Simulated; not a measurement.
**1T-MnSe2 monolayer in a perpendicular field**

Wanted: the out-of-plane response of the 1T-MnSe2 monolayer. A positive field points along +c.

Main program and level: unnamed code; plane-wave DFT, PBE-D3(BJ), built-in PAW.

Report form: the programs' logs are mostly left out.

### Step 1. Set-up

The cell holds 3 atoms: 2 Se and 1 Mn. Cell: a = 3.490 Å, b = 3.490 Å, c = 36.761 Å, α = 90.0°, β = 90.0°, γ = 120.0°. Vacuum lies along c.

### Step 2. Relaxation

The starting cell is a guess, so the in-plane lattice and the atoms are relaxed first, with the slab cut off from its images along the normal.

File input.yaml:

```yaml
crystal:
  lattice:
    - [3.49, 0.0, 0.0]
    - [-1.745, 3.0224286592, 0.0]
    - [0.0, 0.0, 36.7606346602]
  atoms:
    - { symbol: Se, position: [0.6666666667, 0.3333333333, 0.46109106] }
    - { symbol: Mn, position: [0.0, 0.0, 0.5], spin: 4.0 }
    - { symbol: Se, position: [0.3333333333, 0.6666666667, 0.53890894] }
  periodic: [true, true, false]
magnetization:
  spin_polarized: true
kpoints:
  mp_grid: { grid: [12, 12, 1] }
hamiltonian:
  xc: pbe
  dispersion: d3bj
scf:
  occupations: { method: fermi_dirac, width: 0.05 }
  convergence: { dr2_threshold: 1.0e-09 }
relax:
  f_tol: 0.004
  max_steps: 90
  cell: {}
output:
  write_potential: true
  write_density: true
  volumetric_format: npy
```

On the command line:

```bash
$ dft run input.yaml --threads 2 --pin off --max-ram 3072MiB --backend cpu --events-out ev --progress --plain --runs-dir out
```

Wall time 97 s (2 threads of Intel Xeon Platinum 8488C (Sapphire Rapids), shared host); peak memory 0.88 GiB.

The steps of the relaxation:

```tsv
step	energy less that of the first step (eV)	largest force component (eV/Å)	volume (Å³)
1	0.0000	0.0800	387.76
2	-0.0080	0.0194	382.00
3	-0.0123	0.1416	367.08
4	-0.0137	0.1045	369.44
5	-0.0147	0.0000	370.10
6*	-0.0143	0.0001	370.10
```

Relaxation steps marked * repeat the geometry before them on a plane-wave basis chosen anew for their cell, so energy and pressure can jump there.

Forces are held to the 12 operations that the run works with; a distortion that breaks them can't arise in this run.

```tsv
cell as run	before	after	change
a (Å)	3.490	3.410	-2.3 %
b (Å)	3.490	3.410	-2.3 %
```

The atoms that moved most (Å, along periodic axes as changes of fractional coordinates times the final cell, across vacuum about the mean position):

```tsv
atom	dx	dy	dz	length
Se1	0.000	0.000	-0.029	0.029
Se3	0.000	0.000	0.029	0.029
```

Final coordinates:

```xyz
3
Lattice="3.4096 0.0000 0.0000 -1.7048 2.9528 0.0000 0.0000 0.0000 36.7606" Properties=species:S:1:pos:R:3
Se    1.7048    0.9843   16.9207
Mn    0.0000    0.0000   18.3803
Se    0.0000    1.9685   19.8400
```

Numbers from this step:

```
energy at zero smearing : -14839.1430 eV
total moment            : 2.685 μB
site moments            : -0.06128, 2.676, -0.06128 μB
```

Site moment by atom:

```tsv
atom	site moment (μB)
Se1	-0.06
Mn2	2.68
Se3	-0.06
```

The lattice constant a goes from 3.490 to 3.410 Å.

### Step 3. Single point, field 0

A sawtooth potential applies the field, turning back in the middle of the vacuum. With the dipole correction the typed value is the field outside the slab. The induced dipole is small, so the SCF threshold is tight.

The cell differs from the one that the last finished run ended in (c 36.761 → 20.919 Å).

File input.yaml:

```yaml
crystal:
  lattice:
    - [3.4096000641, 0.0, 0.0]
    - [-1.7048000321, 2.9528002723, 0.0]
    - [0.0, 0.0, 20.9193174231]
  atoms:
    - { symbol: Se, position: [0.6666666667, 0.3333333333, 0.4302243624], spin: -0.06 }
    - { symbol: Mn, position: [0.0, 0.0, 0.5], spin: 2.68 }
    - { symbol: Se, position: [0.3333333333, 0.6666666667, 0.5697756376], spin: -0.06 }
magnetization:
  spin_polarized: true
kpoints:
  mp_grid: { grid: [18, 18, 1] }
  band_path:
    path: [[0, 0, 0], [0.5, 0, 0], [0.33333333, 0.33333333, 0], [0, 0, 0]]
    npoints: 16
hamiltonian:
  xc: pbe
  dispersion: d3bj
scf:
  occupations: { method: fermi_dirac, width: 0.02585 }
  convergence: { dr2_threshold: 1.0e-10 }
efield:
  axis: 3
  dipole_correction: true
  ramp_position: 0.97
  ramp_width: 0.06
  amplitude: 0
output:
  dos: { projected: true, e_range: [-6, 5] }
  write_potential: true
  write_density: true
  volumetric_format: npy
  elf: true
```

It took 28 s on 2 threads; peak memory 0.84 GiB.

Numbers from this step:

```
energy at zero smearing   : -14839.1450 eV
total moment              : 2.711 μB
site moments              : -0.05836, 2.691, -0.05836 μB
work function, upper face : 5.040 eV
dipole along the normal   : -2.40e-7 e·Å
```

Running mean over a fixed 2.8 Å (it still follows the layers) of the planar mean; the ramp of the sawtooth is left out. The electron's electrostatic potential energy less the Fermi level by z:

```tsv
z (Å)	electron's electrostatic potential energy less the Fermi level (eV)
3.0	5.04
3.5	5.04
4.0	5.04
4.5	5.04
5.0	5.04
5.5	5.03
6.0	4.99
6.5	4.82
7.0	4.05
7.5	2.51
8.0	0.753
8.5	-1.18
9.0	-3.56
9.5	-5.82
10.0	-6.67
10.5	-6.81
11.0	-6.61
11.5	-5.54
12.0	-3.15
12.5	-0.848
13.0	1.04
13.5	2.78
14.0	4.24
14.5	4.86
15.0	5.00
15.5	5.03
16.0	5.04
16.5	5.04
17.0	5.04
17.5	5.04
18.0	5.04
```

The density of states has structure finer than the step of the table below, so its rows give means over 0.25 eV, whole bins alone (the curve runs from -6 to 1.99 eV). Peaks (eV: height): total -4.570: 5.69, -3.630: 13.6, -2.610: 5.36, -2.310: 6.40, 1.000: 9.55, 1.090: 7.58, 1.250: 12.0; up -4.900: 4.60, -4.570: 3.71, -4.100: 3.53, -3.900: 4.46, -3.630: 13.2, -2.310: 4.18, 1.360: 4.87; down -4.620: 2.99, -3.460: 3.13, -2.530: 3.96, 0.310: 2.71, 1.000: 8.60, 1.090: 6.59, 1.250: 10.3.

The density of states by energy, zero at the Fermi level; means over each step; values in states/eV a cell:

```tsv
energy (eV)	total	up	down
-5.75	0.835	0.502	0.332
-5.50	1.23	0.753	0.474
-5.25	1.39	0.844	0.550
-5.00	2.78	1.99	0.795
-4.75	3.53	1.72	1.81
-4.50	2.91	1.17	1.75
-4.25	1.78	0.677	1.10
-4.00	2.88	2.44	0.444
-3.75	2.10	1.70	0.397
-3.50	4.39	3.15	1.24
-3.25	2.85	1.37	1.48
-3.00	3.13	1.29	1.84
-2.75	4.29	2.03	2.26
-2.50	3.99	1.89	2.10
-2.25	4.09	2.61	1.48
-2.00	3.01	1.94	1.06
-1.75	2.91	1.83	1.07
-1.50	3.32	1.95	1.36
-1.25	3.27	2.29	0.975
-1.00	1.47	0.990	0.478
-0.75	0.988	0.743	0.245
-0.50	0.712	0.545	0.167
-0.25	0.669	0.377	0.292
0.00	1.12	0.283	0.839
0.25	1.92	0.277	1.64
0.50	2.01	1.06	0.949
0.75	2.08	1.38	0.707
1.00	5.76	1.02	4.74
1.25	4.82	2.00	2.82
1.50	1.64	1.41	0.225
1.75	2.82	0.917	1.91
```

Projected DOS per atom over height of the atomic layer and energy from the Fermi level. Layers: Se Mn Se from below.

Ten even steps from '0' (0.17 states/eV) to '9' (4.58 states/eV), each cell a mean:
```
020
111
191
020
020
010
000
000
101
212
121
141
242
131
121
131
121
101
313
101
000
000
```
Columns: height of the atomic layer (Å) from 9 to 11.9; rows upwards: energy from the Fermi level (eV) from -5.96 to 1.96.

Projected DOS per atom, spin up over height of the atomic layer and energy from the Fermi level. Layers: Se Mn Se from below.

Values in states/eV, 22 rows by 3 columns, each cell a mean:
```
0.25 0.18 0.25
0.59 0.61 0.59
0.35 0.42 0.35
0.40 0.51 0.40
0.22 0.17 0.22
0.13 0.04 0.13
0.17 0.09 0.17
0.26 0.19 0.26
0.52 0.46 0.52
0.59 0.83 0.59
0.32 0.91 0.32
0.34 1.96 0.34
0.36 1.19 0.36
0.27 1.09 0.27
0.28 0.72 0.28
0.54 1.70 0.54
0.45 1.10 0.45
0.19 0.33 0.19
0.75 0.54 0.75
0.41 0.39 0.41
0.28 0.27 0.28
0.17 0.16 0.17
```
Columns: height of the atomic layer (Å) from 9 to 11.9; rows upwards: energy from the Fermi level (eV) from -5.96 to 1.96.

Projected DOS per atom, spin down over height of the atomic layer and energy from the Fermi level. Layers: Se Mn Se from below.

Ten even steps from '0' (0.03 states/eV) to '9' (4.17 states/eV), each cell a mean:
```
020
000
090
010
020
010
000
000
000
101
000
101
121
111
101
000
000
101
101
000
000
000
```
Columns: height of the atomic layer (Å) from 9 to 11.9; rows upwards: energy from the Fermi level (eV) from -5.96 to 1.96.

Deep bands are left out, so band numbers here count from the lowest band kept and differ from the log's. The electronic bands at the labelled points (eV, zero at the Fermi level; # counts the bands kept):

```tsv
point	up #8	up #9	up #10	up #11	down #5	down #6	down #7	down #8
Γ	0.52	0.52	2.19	2.19	0.09	0.09	0.46	0.46
halfway	-1.15	-0.25	0.57	1.80	-1.31	-1.12	0.05	1.13
M	-1.79	-1.51	1.38	1.70	-2.32	-1.49	-0.23	0.90
halfway	-1.73	-1.46	0.80	1.26	-2.55	-2.40	0.45	0.98
K	-1.52	-1.52	0.78	0.78	-2.56	-2.56	0.80	1.09
halfway	-1.21	-0.68	0.78	1.19	-2.11	-1.30	0.44	0.98
Γ	0.52	0.52	2.19	2.19	0.09	0.09	0.46	0.46
```

Spin density in the ca plane at fractional y = 0.000, with atoms of Mn within 0.2 Å of it.

Ten even steps from '0' (0.0 e/Å³) to '9' (4.5 e/Å³), each cell a mean:
```
00000000000000000000000264100000000000000000
00000000000000000000000011000000000000000000
00000000000000000000000000000000000000000000
00000000000000000000000000000000000000000000
00000000000000000000000000000000000000000000
00000000000000000000000000000000000000000000
00000000000000000000000000000000000000000000
00000000000000000000000132000000000000000000
00000000000000000000000497200000000000000000
```
Columns run along c (16.0 Å, from fractional 0.08 to 0.85 of the cell), rows up along a (3.4 Å). Atoms in or near the plane, at fractional coordinates: Mn at (0.50, 0.00).

Electrostatic potential energy in the ca plane at fractional y = 0.000, with atoms of Mn within 0.2 Å of it. With pseudopotentials it is smooth inside the atoms' cores, unlike the true potential.

Values in eV, 5 rows by 16 columns, each cell a mean:
```
  4   4   4   4   4   4   4   1 -23 -23   1   4   4   4   4   4
  4   4   4   4   4   4   2  -3  -4  -4  -3   2   4   4   4   4
  4   4   4   4   4   4   2  -7  -1  -1  -7   2   4   4   4   4
  4   4   4   4   4   4   3  -1  -9  -9  -1   3   4   4   4   4
  4   4   4   4   4   4   4   1 -25 -25   1   4   4   4   4   4
```
Columns run along c (16.0 Å, from fractional 0.08 to 0.85 of the cell; values clipped at the 3rd and 97th percentile), rows up along a (3.4 Å). Atoms in or near the plane, at fractional coordinates: Mn at (0.50, 0.00).

Valence density in the ca plane at fractional y = 0.000, with atoms of Mn within 0.2 Å of it. It is the smooth field of the valence electrons, not physical close to the nuclei.

Values in units of 1e0 e/Å³, 5 rows by 16 columns, each cell a mean:
```
0.0 0.0 0.0 0.0 0.0 0.0 0.0 0.2 4.5 4.5 0.2 0.0 0.0 0.0 0.0 0.0
0.0 0.0 0.0 0.0 0.0 0.0 0.1 0.3 0.3 0.3 0.3 0.1 0.0 0.0 0.0 0.0
0.0 0.0 0.0 0.0 0.0 0.0 0.1 0.4 0.3 0.3 0.4 0.1 0.0 0.0 0.0 0.0
0.0 0.0 0.0 0.0 0.0 0.0 0.1 0.3 0.6 0.6 0.3 0.1 0.0 0.0 0.0 0.0
0.0 0.0 0.0 0.0 0.0 0.0 0.0 0.1 7.1 7.1 0.1 0.0 0.0 0.0 0.0 0.0
```
Columns run along c (16.0 Å, from fractional 0.08 to 0.85 of the cell), rows up along a (3.4 Å). Atoms in or near the plane, at fractional coordinates: Mn at (0.50, 0.00).

The work function of the upper face is 5.04 eV.

### Step 4. Atoms held, field 0.1 V/Å

input.yaml, as its differences from that of step 3:

```diff
@@ -27,5 +27,4 @@
   ramp_width: 0.06
-  amplitude: 0
+  amplitude: 0.1
 output:
-  dos: { projected: true, e_range: [-6, 5] }
   write_potential: true
@@ -33,2 +32 @@
   volumetric_format: npy
-  elf: true
```

Run time: 29 s. Hardware: 2 threads; peak memory 0.84 GiB.

The dipole is 0.0292 e·Å.

### Step 5. Atoms held, field -0.1 V/Å

input.yaml, as its differences from that of step 4:

```diff
@@ -27,3 +27,3 @@
   ramp_width: 0.06
-  amplitude: 0.1
+  amplitude: -0.1
 output:
```

It took 29 s on 2 threads; peak memory 0.83 GiB.

The dipole is -0.0292 e·Å.

### Step 6. Response, atoms held

This step: plane-wave DFT, PBE-D3(BJ), built-in PAW; response to a field along the normal, atoms held.

The dipoles give the slope, and the difference of two potentials shows where the field is screened.

Numbers from this step:

```
equivalent conductor thickness p/(ε₀AE) : 5.257 Å
distance between the outer atoms        : 2.919 Å
```

Table of dipole of the cell by applied field:

```tsv
applied field (V/Å)	dipole of the cell (e·Å)
-0.1000	-0.0292
0.0000	-2.4e-7
0.1000	0.0292
```

The total moment stays at 2.71 μB for applied field from -0.1 to 0.1 V/Å.

Local field over the applied field, running mean. From the potentials at -0.1 and 0.1 V/Å; running mean over 2.5 Å. Table of local field over applied field by z:

z (Å), local field over applied field and a bar:
```
     4.07      0.999 ##############################
     4.50      0.998 ##############################
     4.94      0.995 ##############################
     5.38      0.989 ##############################
     5.81      0.972 #############################
     6.25      0.936 ############################
     6.68      0.865 ##########################
     7.12      0.748 ######################
     7.55      0.602 ##################
     7.99      0.446 #############
     8.43      0.292 ########
     8.86      0.162 ####
     9.30      0.078 ##
     9.73      0.037 #
    10.17      0.015 
    10.75      0.015 
    11.19      0.037 #
    11.62      0.078 ##
    12.06      0.162 ####
    12.49      0.292 ########
    12.93      0.446 #############
    13.37      0.602 ##################
    13.80      0.748 ######################
    14.24      0.865 ##########################
    14.67      0.936 ############################
    15.11      0.972 #############################
    15.54      0.989 ##############################
    15.98      0.995 ##############################
    16.42      0.998 ##############################
    16.85      0.999 ##############################
```

Electrons, planar mean, per unit field. The induced electron density by z:

z (Å), induced electron density (e/Å³ per V/Å) and a bar from the least value:
```
     4.07    0.00000 ###############
     4.36    0.00001 ###############
     4.79    0.00001 ###############
     5.08    0.00003 ###############
     5.52    0.00007 ###############
     5.81    0.00013 ################
     6.10    0.00023 ################
     6.54    0.00055 #################
     6.83    0.00093 ###################
     7.12    0.00153 ######################
     7.55    0.00281 ###########################
     7.84    0.00352 ##############################
     8.28    0.00273 ###########################
     8.57    0.00142 #####################
     8.86    0.00091 ###################
     9.30    0.00078 ##################
     9.59    0.00032 ################
     9.88   -0.00067 ############
    10.31   -0.00014 ##############
    10.60    0.00014 ################
    11.04    0.00067 ##################
    11.33   -0.00032 ##############
    11.62   -0.00078 ############
    12.06   -0.00091 ###########
    12.35   -0.00142 #########
    12.64   -0.00273 ###
    13.07   -0.00352 
    13.37   -0.00281 ###
    13.80   -0.00153 ########
    14.09   -0.00093 ###########
    14.38   -0.00055 #############
    14.82   -0.00023 ##############
    15.11   -0.00013 ##############
    15.40   -0.00007 ###############
    15.83   -0.00003 ###############
    16.13   -0.00001 ###############
    16.56   -0.00001 ###############
    16.85    0.00000 ###############
```

By hand: between -0.1 and 0.1 V/Å the dipole changes by 0.05850 e·Å, a slope of 0.2925 e·Å²/V. A perfect conductor of thickness t has p = ε₀AEt, so t = 180.95 × 0.2925 / 10.068 = 5.26 Å (e/ε₀ = 180.95 V·Å, A in Å²).

The induced dipole is that of a conductor 5.26 Å thick.

### Step 7. What came out

```
gap without field                          : none
work function, upper face                  : 5.04 eV
equivalent conductor thickness, atoms held : 5.26 Å
```

What this shows: The induced dipole equals that of a perfect conductor 5.26 Å thick, while the outer atoms lie 2.92 Å apart. There is no gap over 0.03 eV, with or without the field. For an open d or f shell that can be the fault of a semilocal functional without a Hubbard term. The magnetic order is the one reached from the typed start; other orders were not compared. Spin-orbit coupling is left out.

[Logs are printed without paths, hosts, clocks, repeated set-up lines and the standing remarks that a program may print on its own settings, such as how far it seeks lower states.]

[Hosts, paths, dates, database ids (printed as entryN), source tags and the programs' standing remarks are cut or masked in the printed files.]

[Maps of the electrostatic potential energy from the program leave out the sawtooth potential of an applied field or a dipole correction, so their vacuum need not be flat; planar profiles and work functions include it.]
